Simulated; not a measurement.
Entries from a set of simulations; values are calculated unless marked as measured.

```xyz
7
Lattice="1.351 0.780 7.042 -1.351 0.780 7.042 0.000 -1.561 7.042" Properties=species:S:1:pos:R:3 pbc="T T T" subject="B4C3 (built on the sites of a database entry of Al4C3): relaxing the cell for a phonon run" method="DFT r2SCAN, scalar-relativistic, plane waves, PAW" program="unnamed code" settings_of_one_run="cutoff 500 eV, 9×9×9 k-mesh, fixed occupations" cost="4 runs, 18 s in all on 8 threads of Intel Xeon Platinum 8488C (Sapphire Rapids), shared host (the runs of this entry)" notes="The structure was built from a prototype and need not be the compound’s stable phase. The starting cell was built on a prototype and not taken from a measurement, so the phase need not exist." space_group_after_relaxation_within_0p01_a="R-3m" lattice_constant_a="2.703 Å" lattice_constant_b="2.703 Å" lattice_constant_c="21.127 Å" volume_per_atom="6.37 Å³" gap_on_the_k_mesh="1.12 eV"
B     0.000    0.000    2.691
B     0.000    0.000   18.436
B     0.000    0.000    6.265
B     0.000    0.000   14.862
C     0.000    0.000    4.673
C     0.000    0.000   16.454
C     0.000    0.000    0.000
```

[Logs are printed without paths, hosts, clocks, repeated set-up lines and the standing remarks that a program may print on its own settings, such as how far it seeks lower states.]

[Hosts, paths, dates, database ids (printed as entryN), source tags and the programs' standing remarks are cut or masked in the printed files.]
